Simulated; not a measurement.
# WS2/WS2 (multilayer of trigonal-prismatic sheets): the gap up the ladder of methods

Wanted: a ladder of band gaps for WS2/WS2 (multilayer of trigonal-prismatic sheets), cheapest first.

Program: an electronic-structure code. Level of theory: density functionals, hybrids and G0W0, plane waves, PAW. Results are calculated unless marked as measured.

This is a report of a sequence of runs, with most program output left out.

## 1. Set-up

The cell holds 6 atoms: 2 W and 4 S. Cell: a = 3.157 Å, b = 3.157 Å, c = 41.700 Å, α = 90.0°, β = 90.0°, γ = 120.0°. Regions: layer 1 (WS2), 3 atoms (1 W and 2 S); layer 2 (WS2), 3 atoms (1 W and 2 S). Vacuum lies along c.

The structure was relaxed with PBE-D3(BJ). At the settings of the band run the largest force is still 0.12 eV/Å. The runs that relaxed it are not among those shown. Spin-orbit coupling is left out unless a step names it. The default PAW set here is soft_2. Its files were made with PBE. The Coulomb interaction is cut off across the vacuum.

## 2. PBE on the 9×9×1 mesh

The cheap functional maps the bands first; the places of the edges decide which points the dearer methods must see.

This step: DFT, PBE, plane waves, PAW.

input.yaml reads:

```yaml
crystal:
  lattice:
    - [3.1568945706, 0.0, 0.0]
    - [-1.5784472853, 2.7339508952, 0.0]
    - [0.0, 0.0, 41.7]
  atoms:
    - { symbol: W, position: [0.3333333333, 0.6666666667, 0.4270641574] }
    - { symbol: S, position: [0.6666666667, 0.3333333333, 0.4648241863] }
    - { symbol: S, position: [0.6666666667, 0.3333333333, 0.3892596599] }
    - { symbol: W, position: [0.6666666667, 0.3333333333, 0.5729358426] }
    - { symbol: S, position: [0.3333333333, 0.6666666667, 0.6107403401] }
    - { symbol: S, position: [0.3333333333, 0.6666666667, 0.5351758137] }
  periodic: [true, true, false]
kpoints:
  mp_grid: { grid: [9, 9, 1] }
  band_path:
    path:
      - [0, 0, 0]
      - [0.5, 0, 0]
      - [0.3333333333333, 0.3333333333333, 0]
      - [0, 0, 0]
    npoints: 10
hamiltonian:
  xc: pbe
scf:
  occupations: { method: fermi_dirac, width: 0.02 }
  n_extra_bands: 6
output:
  eigenvalues: true
  forces: true
  stress: true
  write_density: true
  write_potential: true
  elf: true
  volumetric_format: npy
```

Run with:

```bash
$ dft run input.yaml --threads 3 --pin off --max-ram 92160MiB --backend cuda --events-out ev --progress --plain --runs-dir out --devices 1 --max-vram 13GiB
```

Wall time 9.2 s (1 × NVIDIA H100 80GB HBM3 (shared by 6 runs) with 3 threads of AMD EPYC 7R13 (Zen 3), shared host); peak memory 1 GiB; 7.3 s of CPU time.

This step gave:

- filled bands: 26
- gap: 1.353 eV
- valence top at: Γ
- conduction bottom at: k = (0.167, 0.167, 0.000)
- least direct gap: 1.879 eV
- cell height: 41.7 Å
- thickness between outer atoms: 9.236 Å
- ionisation potential (top face): 5.267 eV
- electron affinity (top face): 3.914 eV

The gap is indirect, with the least direct gap 0.53 eV higher.

## 3. PBE+SOC on the 9×9×1 mesh

Spin-orbit coupling can split or shift the edges; a non-collinear run measures by how much.

This step: DFT, PBE with spin-orbit coupling, plane waves, PAW.

input.yaml, the sections that differ from step 2:

```yaml
kpoints:
  mp_grid: { grid: [9, 9, 1] }
  band_path:
    path:
      - [0.0, 0.0, 0.0]
      - [0.5, 0.0, 0.0]
      - [0.3333333333, 0.3333333333, 0.0]
      - [0.1666666667, 0.1666666667, 0.0]
    npoints: 1
scf:
  occupations: { method: fixed }
  n_extra_bands: 12
magnetization:
  noncollinear: true
  spin_orbit: true
output:
  eigenvalues: true
  forces: true
  stress: true
# crystal, hamiltonian: as in step 2
```

The job ended after 16 s (1 × NVIDIA H100 80GB HBM3 (shared by 6 runs) with 3 threads; peak memory 1.1 GiB; 15 s of CPU time).

This step gave:

| Quantity | Value |
| --- | --- |
| gap | 1.290 eV |
| valence top at | Γ |
| conduction bottom at | k = (0.167, 0.167, 0.000) |
| least direct gap | 1.669 eV |
| cell height | 41.7 Å |
| thickness between outer atoms | 9.236 Å |
| ionisation potential (top face) | 5.247 eV |
| electron affinity (top face) | 3.957 eV |

The gap stands −0.06 eV against PBE.

## 4. HSE06 on the 9×9×1 mesh

HSE06 mixes in a quarter of exact exchange at short range. Exchange couples all pairs of k points, which makes a full band path dear, so levels are read on the mesh and at chosen points.

This step: DFT, HSE06, plane waves, PAW.

Changes to input.yaml since step 3:

```diff
@@ -23,12 +23,7 @@
 hamiltonian:
-  xc: pbe
+  xc: hse06
 scf:
   occupations: { method: fixed }
-  n_extra_bands: 12
-magnetization:
-  noncollinear: true
-  spin_orbit: true
+  n_extra_bands: 6
 output:
   eigenvalues: true
-  forces: true
-  stress: true
```

Elapsed: 48 s, on 1 × NVIDIA H100 80GB HBM3 (shared by 6 runs) with 3 threads; peak memory 1.9 GiB.

Numbers from this step:

```
gap                             : 1.921 eV
valence top at                  : Γ
conduction bottom at            : k = (0.167, 0.167, 0.000)
least direct gap                : 2.369 eV
ionisation potential (top face) : 5.670 eV
electron affinity (top face)    : 3.748 eV
```

The gap stands +0.57 eV against PBE.

## 5. G0W0@PBE, 9×9×1 mesh, 478 empty bands, screening to 70 eV

Now the one-shot GW correction: screening in the RPA, then the self-energy of the levels asked for.

This step: G0W0 on PBE, plane waves, PAW.

Changes to input.yaml since step 4:

```diff
@@ -15,15 +15,12 @@
   mp_grid: { grid: [9, 9, 1] }
-  band_path:
-    path:
-      - [0.0, 0.0, 0.0]
-      - [0.5, 0.0, 0.0]
-      - [0.3333333333, 0.3333333333, 0.0]
-      - [0.1666666667, 0.1666666667, 0.0]
-    npoints: 1
 hamiltonian:
-  xc: hse06
+  xc: pbe
 scf:
   occupations: { method: fixed }
-  n_extra_bands: 6
-output:
-  eigenvalues: true
+  convergence: { dr2_threshold: 1.0e-10 }
+gw:
+  n_empty_bands: 478
+  ecut_chi: 70.0
+  qp_bands: [v2, c2]
+  qp_kpoints: band_edges
+  screening: { model: contour_deformation }
```

Run time: 60 s. Hardware: 1 × NVIDIA H100 80GB HBM3 (shared by 6 runs) with 3 threads; peak memory 2.4 GiB; 1.7 min of CPU time.

Numbers from this step:

```
bands summed                                 : 504
plane waves in the screening matrix          : 477
G0W0 gap on the mesh                         : 2.041 eV
k of the valence top                         : 0, 0, 0
k of the conduction bottom                   : 0.1111, 0.2222, 0
starting gap on the mesh                     : 1.450 eV
least direct G0W0 gap on the computed points : 2.543 eV
```

The gap on the mesh goes from 1.45 eV to 2.04 eV, a correction of +0.59 eV. Between the two edge states, bare exchange in place of the xc potential would open the gap by 4.88 eV, and correlation takes back 4.29 eV. The start differs from the 1.35 eV found before because this mesh misses an edge.

## 6. Gap and cost by level

Times are wall times on 1 × NVIDIA H100 80GB HBM3 (shared by 6 runs) with 3 threads of AMD EPYC 7R13 (Zen 3), shared host, good to a factor of about two. G0W0 rows are gaps on the mesh, lowered by the amount that the mesh misses the start's edges, a rough step that assumes the same correction there, and left as they are where G0W0 moved an edge. Each GW time includes its own self-consistent start, and the row with a band path holds that path's cost.

```csv
level,mesh,"empty bands, cutoff",gap (eV),least direct gap (eV),time
PBE,9×9×1,-,1.35,1.88,9.2 s
PBE+SOC,9×9×1,-,1.29,1.67,16 s
HSE06,9×9×1,-,1.92,2.37,48 s
G0W0@PBE,9×9×1,"478, 70 eV",1.94,-,60 s
```

## 7. Results

```
PBE              : 1.35 eV
PBE+SOC          : 1.29 eV
HSE06            : 1.92 eV
G0W0@PBE         : 1.94 eV (504 bands)
how G0W0 is read : gap on the mesh, lowered by the amount that the mesh misses the start's edges, a rough step that assumes the same correction there
known limits     : not at the basis limit; coarse mesh for a sheet; no spin-orbit coupling
```

**Reading.** The lowest rung within 0.25 eV of G0W0@PBE is HSE06 (1.92 eV). Of the functionals, HSE06 lies nearest G0W0@PBE (−0.02 eV). Spin-orbit coupling changes the PBE gap by −0.06 eV; only rows marked SOC hold it. Bands and cutoff are finite, so the gap is not at the basis limit. The miss can reach some tenths of an eV and take either sign; the mesh is an error of its own. The mesh in the plane is coarse for a sheet; gap and any exciton binding can still move on denser ones.

[Paths, hosts, dates, memory and timing lines, banners, echoed tables and standing remarks are left out of the program output.]

[Logs are printed without paths, hosts, clocks, repeated set-up lines and the standing remarks that a program may print on its own settings, such as how far it seeks lower states.]

[Runs of the session that timed out or met a known fault of the program may be left out.]

[Cells called generated may have been cut or substituted from an entry of the Crystallography Open Database or the Materials Project.]

[Hosts, paths, dates, database ids (printed as entryN), source tags and the programs' standing remarks are cut or masked in the printed files.]
